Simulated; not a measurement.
# Ag(111) + 2 layers Au(111) / 5.0 Å vacuum / Ag(111): current against voltage

Aim: the current through Ag(111) + 2 layers Au(111) / 5.0 Å vacuum / Ag(111) against voltage, with the density solved under bias.

Main program and level: unnamed code; plane-wave DFT, PBE, PAW files; density and current solved under bias between two reservoirs (Landauer), atoms on ideal sites.

## 1. Starting point

The cell holds 24 atoms: 22 Ag and 2 Au. Its edges and angles: a = 2.889 Å, b = 2.889 Å, c = 70.881 Å, α = 90.0°, β = 90.0°, γ = 120.0°. It derives from Ag and Au. Regions: left lead, 13 atoms (11 Ag and 2 Au); right lead, 11 atoms (11 Ag). Vacuum lies along c.

## 2. Current against voltage

The density is solved on a 8×8 mesh with one point along the slab's normal, since vacuum closes the cell; the transmission takes a finer 16×16 mesh, because tunnelling weighs small parts of the zone. The current is taken at 300 K, and the energy step of 0.036 eV resolves that Fermi function; the density is filled with the wider smearing of 0.1 eV, which the coarser mesh needs. The outer part of each lead acts as a reservoir. Both signs of the bias are run because the two electrodes differ.

Input file input.yaml:

```yaml
crystal:
  lattice:
    - [2.8893797293, 0.0, 0.0]
    - [-1.4446898646, 2.5022762467, 0.0]
    - [0.0, 0.0, 70.8810961925]
  atoms:
    - { symbol: Ag, position: [0.0, 0.0, 0.0987569377] }
    - { symbol: Ag, position: [0.3333333333, 0.6666666667, 0.1320404053] }
    - { symbol: Ag, position: [0.6666666667, 0.3333333333, 0.1653238729] }
    - { symbol: Ag, position: [0.0, 0.0, 0.1986073405] }
    - { symbol: Ag, position: [0.3333333333, 0.6666666667, 0.2318908082] }
    - { symbol: Ag, position: [0.6666666667, 0.3333333333, 0.2651742758] }
    - { symbol: Ag, position: [0.0, 0.0, 0.2984577434] }
    - { symbol: Ag, position: [0.3333333333, 0.6666666667, 0.331741211] }
    - { symbol: Ag, position: [0.6666666667, 0.3333333333, 0.3650246786] }
    - { symbol: Ag, position: [0.0, 0.0, 0.3983081463] }
    - { symbol: Ag, position: [0.3333333333, 0.6666666667, 0.4315916139] }
    - { symbol: Au, position: [0.6666666667, 0.3333333333, 0.4647781372] }
    - { symbol: Au, position: [0.0, 0.0, 0.4978677163] }
    - { symbol: Ag, position: [0.6666666667, 0.3333333333, 0.5684083861] }
    - { symbol: Ag, position: [0.0, 0.0, 0.6016918537] }
    - { symbol: Ag, position: [0.3333333333, 0.6666666667, 0.6349753214] }
    - { symbol: Ag, position: [0.6666666667, 0.3333333333, 0.668258789] }
    - { symbol: Ag, position: [0.0, 0.0, 0.7015422566] }
    - { symbol: Ag, position: [0.3333333333, 0.6666666667, 0.7348257242] }
    - { symbol: Ag, position: [0.6666666667, 0.3333333333, 0.7681091918] }
    - { symbol: Ag, position: [0.0, 0.0, 0.8013926595] }
    - { symbol: Ag, position: [0.3333333333, 0.6666666667, 0.8346761271] }
    - { symbol: Ag, position: [0.6666666667, 0.3333333333, 0.8679595947] }
    - { symbol: Ag, position: [0.0, 0.0, 0.9012430623] }
kpoints:
  mp_grid: { grid: [8, 8, 1] }
hamiltonian:
  xc: pbe
scf:
  occupations: { method: fermi_dirac, width: 0.1 }
  max_iter: 80
output:
  current_voltage:
    leads: [[4, 5], [17, 18]]
    bias: [0.5, -0.5, 1.0, -1.0]
    kmesh: [16, 16]
    de: 0.036
    electrode_ends: [12, 13]
  write_potential: true
  write_density: true
  volumetric_format: npy
  elf: true
```

Started as:

```console
dft run input.yaml --threads 4 --pin off --max-ram 15360MiB --backend cpu --events-out ev --progress --plain --runs-dir out
```

Numbers of over 12 decimals in the logs are rounded to 6 here.

What it wrote:

```text
Engine: dft, aarch64-unknown-linux-gnu
Pseudopotentials: kind: paw
Pseudopotential: Ag, paw, valence charge 19, recommended cutoff 420 eV (normal), Ag.paw
Pseudopotential: Au, paw, valence charge 19, recommended cutoff 420 eV (normal), Au.paw
Functional definition: PBE
  parameter kappa = 0.804
  parameter beta = 0.066725
  exchange = pbe_x(kappa = kappa, mu = beta*pi^2/3)
  correlation = pbe_c(beta = beta)
Crystal: 24 atoms, lattice volume = 512.472 Å³
Basis set: ecut = 420 eV, 9993 PW (Γ)
Bands: 274, of which v1, the nominal top of the filled ones, is band 228 counted from 1 (227 counted from 0)
Symmetry: 6 space group operations
Space group: P3m1 (ITA 156), of the structure as read, at distance tolerance 8.0e-5 Å
k-points: 10 of 64 (time reversal used)
Non-local potential: Ag, projectors of the file, l = 0: 3, l = 1: 2, l = 2: 2, l = 3: 1
Non-local potential: Au, projectors of the file, l = 0: 3, l = 1: 2, l = 2: 2, l = 3: 1
PAW form: soft (Blöchl's): semilocal exchange-correlation on the pseudo side does not see the compensation charge
PAW one-centre angular grid: Ag, 590 points (default); XC on 64 Gauss nodes
PAW one-centre angular grid: Au, 590 points (default); XC on 64 Gauss nodes
Initial density: superposition of atomic densities (neutral atoms: chi_scale 0, normalization atom), corrected by the library's trained network
Initial wavefunctions: pseudopotential atomic-orbital guess
Functional: x = pbe(κ = 0.804, μ = 0.219515), c = pbe(β = 0.066725)
SCF iter   1: F=—  HF=-193289.158932 eV  |F-HF|=—  |Δ(HF+E_count)|=         —  Δρ=2.18e-3  dr2=4.28e0  ethr=1.77e-3  ⟨swp⟩=5.3  Hψ=8887  notcnv=0  defer=255
preconditioner: auto → LDOS  [metal: Δε(μ)=0.086 eV  Ē_g=10.569 eV  σ=0.100 eV  W_gap=0.21  n_scr=186 (ndim 8)  ℏωp=26.7 eV  f_vac=0.189  D(μ)=8.66/eV (n_scr^D=38)  β→1.0]
SCF iter   2: F=—  HF=-193289.133068 eV  |F-HF|=—  |Δ(HF+E_count)|=   2.59e-2  Δρ=1.03e-3  dr2=2.00e-2  ethr=9.40e-4  ⟨swp⟩=1.6  Hψ=3200  notcnv=0  defer=243
SCF iter   3: F=—  HF=-193289.127240 eV  |F-HF|=—  |Δ(HF+E_count)|=   5.83e-3  Δρ=9.34e-4  dr2=1.04e-2  ethr=4.38e-6  ⟨swp⟩=2.9  Hψ=5714  notcnv=0  defer=243
SCF iter   4: F=—  HF=-193289.125325 eV  |F-HF|=—  |Δ(HF+E_count)|=   1.91e-3  Δρ=1.55e-4  dr2=5.06e-4  ethr=2.29e-6  ⟨swp⟩=2.0  Hψ=4482  notcnv=0  defer=243
SCF iter   5: F=—  HF=-193289.125306 eV  |F-HF|=—  |Δ(HF+E_count)|=   1.92e-5  Δρ=5.18e-5  dr2=5.46e-5  ethr=1.11e-7  ⟨swp⟩=2.4  Hψ=4729  notcnv=0  defer=243
SCF iter   6: F=—  HF=-193289.125514 eV  |F-HF|=—  |Δ(HF+E_count)|=   2.08e-4  Δρ=1.57e-5  dr2=6.64e-6  ethr=1.20e-8  ⟨swp⟩=2.4  Hψ=3935  notcnv=0  defer=243
SCF iter   7: F=—  HF=-193289.125513 eV  |F-HF|=—  |Δ(HF+E_count)|=   6.83e-7  Δρ=4.92e-6  dr2=5.49e-7  ethr=1.46e-9  ⟨swp⟩=2.2  Hψ=4181  notcnv=0  defer=243
SCF iter   8: F=-193289.125513 eV  HF=-193289.125513 eV  |F-HF|=5.03e-8  |Δ(HF+E_count)|=   3.32e-8  Δρ=2.09e-6  dr2=5.62e-8  ethr=2.19e-11  ⟨swp⟩=13.0  Hψ=12459  notcnv=0
SCF 1 converged in 8 iterations: F = -193289.125513 eV  dr2 = 5.62e-8
  greatest PAW one-centre occupation: 1.000 electrons in one spin orbital (limit 2), on the Ag atom at site 7 (counted from 0), in its partial waves of l = 0
bias +0 V, iteration  1: dr2 5.70e-2 eV, mean Fermi level 13.1673 eV
bias +0 V, iteration  2: dr2 2.28e-3 eV, mean Fermi level 13.1628 eV
bias +0 V, iteration  3: dr2 5.75e-4 eV, mean Fermi level 13.1665 eV
bias +0 V, iteration  4: dr2 2.36e-5 eV, mean Fermi level 13.1664 eV
bias +0 V, iteration  5: dr2 1.09e-6 eV, mean Fermi level 13.1668 eV
bias +0 V, iteration  6: dr2 1.26e-7 eV, mean Fermi level 13.1670 eV
bias +0 V, iteration  7: dr2 1.95e-8 eV, mean Fermi level 13.1671 eV
bias +0.5 V, iteration  1: dr2 1.08e2 eV, mean Fermi level 13.1669 eV
bias +0.5 V, iteration  2: dr2 1.23e1 eV, mean Fermi level 13.1461 eV
bias +0.5 V, iteration  3: dr2 5.71e-1 eV, mean Fermi level 13.1495 eV
bias +0.5 V, iteration  4: dr2 8.20e-3 eV, mean Fermi level 13.1496 eV
bias +0.5 V, iteration  5: dr2 3.51e-5 eV, mean Fermi level 13.1492 eV
bias +0.5 V, iteration  6: dr2 1.57e-5 eV, mean Fermi level 13.1492 eV
bias +0.5 V, iteration  7: dr2 2.63e-6 eV, mean Fermi level 13.1491 eV
bias +0.5 V, iteration  8: dr2 1.34e-7 eV, mean Fermi level 13.1491 eV
bias +0.5 V, iteration  9: dr2 1.49e-8 eV, mean Fermi level 13.1491 eV
bias -0.5 V, iteration  1: dr2 1.89e-2 eV, mean Fermi level 13.1823 eV
bias -0.5 V, iteration  2: dr2 1.88e-3 eV, mean Fermi level 13.1830 eV
bias -0.5 V, iteration  3: dr2 1.67e-4 eV, mean Fermi level 13.1832 eV
bias -0.5 V, iteration  4: dr2 4.55e-5 eV, mean Fermi level 13.1836 eV
bias -0.5 V, iteration  5: dr2 1.43e-6 eV, mean Fermi level 13.1834 eV
bias -0.5 V, iteration  6: dr2 1.32e-7 eV, mean Fermi level 13.1834 eV
bias -0.5 V, iteration  7: dr2 1.02e-8 eV, mean Fermi level 13.1834 eV
bias +1 V, iteration  1: dr2 3.29e-1 eV, mean Fermi level 13.1249 eV
bias +1 V, iteration  2: dr2 2.87e-2 eV, mean Fermi level 13.1252 eV
bias +1 V, iteration  3: dr2 5.56e-3 eV, mean Fermi level 13.1243 eV
bias +1 V, iteration  4: dr2 3.10e-4 eV, mean Fermi level 13.1248 eV
bias +1 V, iteration  5: dr2 1.31e-5 eV, mean Fermi level 13.1246 eV
bias +1 V, iteration  6: dr2 1.17e-6 eV, mean Fermi level 13.1245 eV
bias +1 V, iteration  7: dr2 2.66e-7 eV, mean Fermi level 13.1245 eV
bias +1 V, iteration  8: dr2 2.94e-8 eV, mean Fermi level 13.1245 eV
bias -1 V, iteration  1: dr2 6.77e-1 eV, mean Fermi level 13.1931 eV
bias -1 V, iteration  2: dr2 2.27e-2 eV, mean Fermi level 13.1929 eV
bias -1 V, iteration  3: dr2 1.36e-2 eV, mean Fermi level 13.1909 eV
bias -1 V, iteration  4: dr2 3.47e-4 eV, mean Fermi level 13.1921 eV
bias -1 V, iteration  5: dr2 4.56e-5 eV, mean Fermi level 13.1917 eV
bias -1 V, iteration  6: dr2 3.32e-6 eV, mean Fermi level 13.1916 eV
bias -1 V, iteration  7: dr2 6.53e-7 eV, mean Fermi level 13.1915 eV
bias -1 V, iteration  8: dr2 7.34e-8 eV, mean Fermi level 13.1915 eV
transmission: 105 of 1050 steps passed
transmission: 210 of 1050 steps passed
[...]
transmission: 1110 of 1110 steps passed
WARN: The output density's exchange-correlation potential varies sharply where the density is thin. Do not read a vacuum level from v_tot or v_xc, or from such a field of the output density. On a cell that repeats whose density bears no net charge and no dipole along the vacuum's axis use v_es (v_loc + v_h of the components); under efield.dipole_correction with no amplitude use v_es + v_field, which holds any externa [...]
SCF converged after 8 iterations
Free energy (F): -193289.125513 eV
Harris-Foulkes:  -193289.125513 eV  (|F-HF|=5.03e-8)
Internal energy: -193288.836161 eV  (E = F + TS)
E sigma→0 (E₀):  -193288.980837 eV
Entropy (-TS):   -0.289352 eV (-12.056 meV/atom)
Fermi energy:    13.160011 eV
--- Per-component energies (eV) ---
  E_band       = -7569.354468
  E_kinetic    = 12815.215994
  E_local      = -746915.393094  (includes V_loc(G=0)·N_el)
  E_nonlocal   = 1907.491265
  E_hartree    = 370059.745066
  E_xc         = -4524.796960
  E_vxc        = -5720.441960  (∫ρ·V_xc dr)
  E_paw        = -105257.244891  (= ΣΔE_a)
  E_vpaw       = -9775.830521  (= ΣTr[D̂ρ^β])
  E_aug_tail   = 0.010138  (compensation charges beyond the density's cutoff)
  E_ewald      = 278626.136320
  E_smearing   = -0.289352  (= −TS)
  E_closure    = -0.000000  (closes the sum)
  Σ components = -193289.125513   (vs F -193289.125513, Δ=0.00e0)
--- Band table (eV; the first three rows and the last of 10) ---
  k-point 0: bands = [... 224 lower, 10.1643, 10.2162, 10.2162, 10.2346, 10.2346, 10.2653, 10.2653, 10.5069, ... 42 higher]
  k-point 1: bands = [... 224 lower, 10.2221, 10.2542, 10.2603, 10.3005, 10.5389, 10.6261, 10.9875, 10.9925, ... 42 higher]
  k-point 2: bands = [... 224 lower, 10.3687, 10.4307, 10.8870, 10.9523, 10.9970, 11.5174, 11.6266, 12.1541, ... 42 higher]
  k-point 9: bands = [... 224 lower, 15.5145, 15.6400, 15.6515, 15.7971, 15.8320, 15.9518, 16.0687, 16.1757, ... 42 higher]
--- Current–voltage curve ---
  leads      : [4, 5] from 7.00 to 30.59 and [17, 18] from 40.29 to 63.88 Å, reservoirs outside 22.01 and 48.87
  electrodes : end at 35.29 and 40.29 Å
  density    : 291 bands, filled at a thermal energy of 1.000e-1 eV; current at 300 K
  bias (V)   current (A)   every other point   every other energy   edges, levels   drop (V)   electrons moved   misfit (meV)   iterations
        +0      0.0000e0            0.0000e0             0.0000e0        0.0000e0     +0.000            0.00e0           46.7   7
      +0.5     1.3819e-6           1.5068e-6            1.3820e-6      2.2589e-13     +0.482           7.08e-3           46.6   9
      -0.5    -1.3296e-6          -1.4359e-6           -1.3297e-6      1.7053e-13     -0.485          -7.55e-3           47.6   7
        +1     2.4074e-6           2.5485e-6            2.4074e-6      4.1476e-15     +0.952           1.25e-2           51.0   8
        -1    -2.1450e-6          -2.2240e-6           -2.1450e-6      4.8627e-16     -0.969          -1.36e-2           50.2   8
  At 0 V the conductance is 2.8106e-6 S, 3.8874e13 S/m².
```

Run time: 8.8 min. Hardware: 4 threads of Arm Neoverse V2, shared host; peak memory 3.8 GiB.

This step gave:

```
free energy                               : -193289.1255 eV
energy at zero smearing                   : -193288.9808 eV
Fermi energy                              : 13.16 eV
conductance at 0 V                        : 3.89e13 S/m²
conductance at 0 V per cell               : 0.03628 G₀
current at 0.5 V                          : 1.38e-6 A
voltage drop at 0.5 V                     : 0.4822 V
current at -0.5 V                         : -1.33e-6 A
voltage drop at -0.5 V                    : -0.4846 V
current at 1 V                            : 2.41e-6 A
voltage drop at 1 V                       : 0.9520 V
current at -1 V                           : -2.15e-6 A
voltage drop at -1 V                      : -0.9690 V
cell area                                 : 7.230 Å²
I/V at the lowest positive bias, per cell : 0.03567 G₀
```

Cell area 7.230 Å². Current through one cell, I against bias:

```tsv
bias (V)	current through one cell, I (μA)
-1.000	-2.15
-0.500	-1.33
0.000	0
0.500	1.38
1.000	2.41
```

Curves for up to five of the biases; the window between the two Fermi levels is ±V/2. Transmission per spin, zone mean against energy, zero at the mean Fermi level; read off at these points:

```tsv
energy (eV)	0 V	0.5 V	-0.5 V	1 V	-1 V
-0.792	-	-	-	0.0267	0.0234
-0.720	-	-	-	0.0274	0.0243
-0.648	-	-	-	0.0280	0.0252
-0.540	-	0.0309	0.0297	0.0280	0.0251
-0.468	-	0.0321	0.0311	0.0271	0.0235
-0.396	-	0.0331	0.0324	0.0280	0.0245
-0.324	-	0.0334	0.0330	0.0290	0.0255
-0.252	0.0377	0.0304	0.0287	0.0300	0.0266
-0.144	0.0406	0.0324	0.0309	0.0316	0.0284
-0.108	0.0411	0.0331	0.0317	0.0321	0.0289
-0.072	0.0404	0.0339	0.0325	0.0326	0.0294
0.000	0.0354	0.0355	0.0342	0.0331	0.0298
0.072	0.0374	0.0373	0.0361	0.0309	0.0275
0.144	0.0396	0.0393	0.0380	0.0320	0.0287
0.252	0.0435	0.0409	0.0395	0.0330	0.0295
0.324	-	0.0374	0.0356	0.0305	0.0272
0.396	-	0.0393	0.0374	0.0318	0.0285
0.468	-	0.0409	0.0387	0.0332	0.0299
0.540	-	0.0351	0.0334	0.0348	0.0314
0.648	-	-	-	0.0374	0.0338
0.720	-	-	-	0.0394	0.0355
0.792	-	-	-	0.0415	0.0371
```

Open channels of the leads at 0 V, zone mean against energy, zero at the Fermi level:

```tsv
energy (eV)	channels left	channels right
-0.288	0.832	0.832
-0.252	0.832	0.832
-0.216	0.832	0.832
-0.180	0.832	0.832
-0.144	0.832	0.832
-0.108	0.832	0.832
-0.072	0.832	0.832
-0.036	0.809	0.809
0.000	0.809	0.809
0.036	0.809	0.809
0.072	0.809	0.809
0.108	0.809	0.809
0.144	0.809	0.809
0.180	0.809	0.809
0.216	0.809	0.809
0.252	0.809	0.809
0.288	0.809	0.809
```

Table of Hartree potential energy less that at 0 V, planar mean by z:

```tsv
z (Å)	0.5 V (eV)	-0.5 V (eV)	1 V (eV)	-1 V (eV)
0.0	-0.0202	0.00661	-0.0419	0.0154
2.5	0.0958	-0.110	0.188	-0.218
5.0	0.206	-0.215	0.406	-0.436
7.5	0.232	-0.233	0.456	-0.476
10.0	0.232	-0.232	0.456	-0.473
12.5	0.230	-0.232	0.451	-0.471
15.0	0.228	-0.231	0.446	-0.472
17.5	0.227	-0.229	0.442	-0.468
20.0	0.225	-0.226	0.436	-0.461
22.5	0.223	-0.224	0.434	-0.453
25.0	0.223	-0.225	0.438	-0.452
27.5	0.223	-0.224	0.441	-0.447
30.0	0.223	-0.223	0.443	-0.440
32.5	0.229	-0.230	0.453	-0.457
35.0	0.221	-0.216	0.440	-0.411
37.5	0.0589	-0.0238	0.178	0.0430
40.0	-0.248	0.263	-0.468	0.520
42.5	-0.264	0.265	-0.524	0.523
45.0	-0.257	0.260	-0.509	0.515
47.5	-0.260	0.261	-0.517	0.515
50.0	-0.261	0.259	-0.525	0.511
52.5	-0.260	0.260	-0.525	0.511
55.0	-0.264	0.262	-0.533	0.515
57.5	-0.265	0.263	-0.536	0.518
60.0	-0.266	0.264	-0.537	0.521
62.5	-0.267	0.265	-0.540	0.523
65.0	-0.263	0.261	-0.532	0.517
67.5	-0.176	0.165	-0.352	0.330
70.0	-0.0610	0.0478	-0.123	0.0976
```

ELF in the ca plane at fractional y = 1.000, with atoms of Ag and Au within 0.2 Å of it. It is the smooth field of the valence electrons, not physical close to the nuclei.

Values, 5 rows by 16 columns, each cell a mean:
```
0.17 0.17 0.18 0.25 0.63 0.30 0.18 0.15 0.18 0.21 0.28 0.60 0.42 0.13 0.03 0.14
0.20 0.20 0.25 0.18 0.28 0.19 0.23 0.21 0.24 0.32 0.21 0.34 0.26 0.08 0.03 0.15
0.24 0.22 0.31 0.17 0.17 0.17 0.28 0.25 0.28 0.40 0.20 0.22 0.20 0.06 0.03 0.16
0.18 0.18 0.21 0.19 0.39 0.22 0.20 0.18 0.22 0.27 0.23 0.44 0.32 0.10 0.03 0.15
0.17 0.17 0.19 0.27 0.71 0.33 0.19 0.15 0.16 0.19 0.30 0.65 0.45 0.14 0.03 0.14
```
Columns run along c (16.0 Å, from fractional 0.34 to 0.56 of the cell), rows up along a (2.9 Å). Atoms in or near the plane, at fractional coordinates: Ag at (0.40, 0.00), Au at (0.50, 0.00).

Valence density in the ca plane at fractional y = 1.000, with atoms of Ag and Au within 0.2 Å of it. It is the smooth field of the valence electrons, not physical close to the nuclei.

Ten steps, logarithmic in the rise over the least value, from '0' (0 e/Å³) to '9' (19 e/Å³), each cell a mean:
```
11001111125898621111100111112478874100000000
11111221113676421122111122211356652100000001
32112332111233211233211234321123321000000001
32112443111111111344321244421112211000000001
32112343111222111234311234421122221000000001
21111222112454311222211123221245542100000001
11111111124787521111111112111367863100000000
10001111125899631111100111112479974100000000
```
Columns run along c (16.0 Å, from fractional 0.34 to 0.56 of the cell), rows up along a (2.9 Å). Atoms in or near the plane, at fractional coordinates: Ag at (0.40, 0.00), Au at (0.50, 0.00).

Electrostatic potential energy in the ca plane at fractional y = 1.000, with atoms of Ag and Au within 0.2 Å of it. With pseudopotentials it is smooth inside the atoms' cores, unlike the true potential.

Values in eV, 5 rows by 16 columns, each cell a mean:
```
 15  15  14   6 -23   1  14  15  15  13   6 -30  -6  17  18  16
 10  11   6  13   3  12   7   9  11   2  13  -1  11  18  18  15
  6   7   0  14  13  14   2   4   7  -6  13  12  15  18  18  14
 12  13   9  11  -7   9  10  11  13   7  11 -14   6  17  18  16
 16  16  15   4 -27  -1  15  15  16  14   4 -31  -9  17  18  17
```
Columns run along c (16.0 Å, from fractional 0.34 to 0.56 of the cell; values clipped at the 3rd and 97th percentile), rows up along a (2.9 Å). Atoms in or near the plane, at fractional coordinates: Ag at (0.40, 0.00), Au at (0.50, 0.00).

The biased cycles converged, and the potential of a lead differs from one period to the next by at most 51 meV, more than the few hundredths of an eV wanted.

By hand: at 1 V the transmission averages 0.0311 per spin between −V/2 and V/2, so I ≈ G0 T V = 7.748×10⁻⁵ S × 0.0311 × 1 V = 2.4e-6 A, against 2.4e-6 A from the program's sum.

## 3. Slope of the curve

This step: plane-wave DFT, PBE, PAW files; density and current solved under bias between two reservoirs (Landauer), differences of the sweep.

dI/dV by differences against bias:

```tsv
bias (V)	dI/dV by differences (G0 a cell)
-0.750	0.0210
-0.250	0.0343
0.250	0.0357
0.750	0.0265
```

Rectification, by row:

```tsv
|V| (V)	I(+V) / |I(-V)|
0.5	1.039
1	1.122
```

(Continued in part 2 of 2.)

[Logs are printed without paths, hosts, clocks, repeated set-up lines and the standing remarks that a program may print on its own settings, such as how far it seeks lower states.]

[Hosts, paths, dates, database ids (printed as entryN), source tags and the programs' standing remarks are cut or masked in the printed files.]
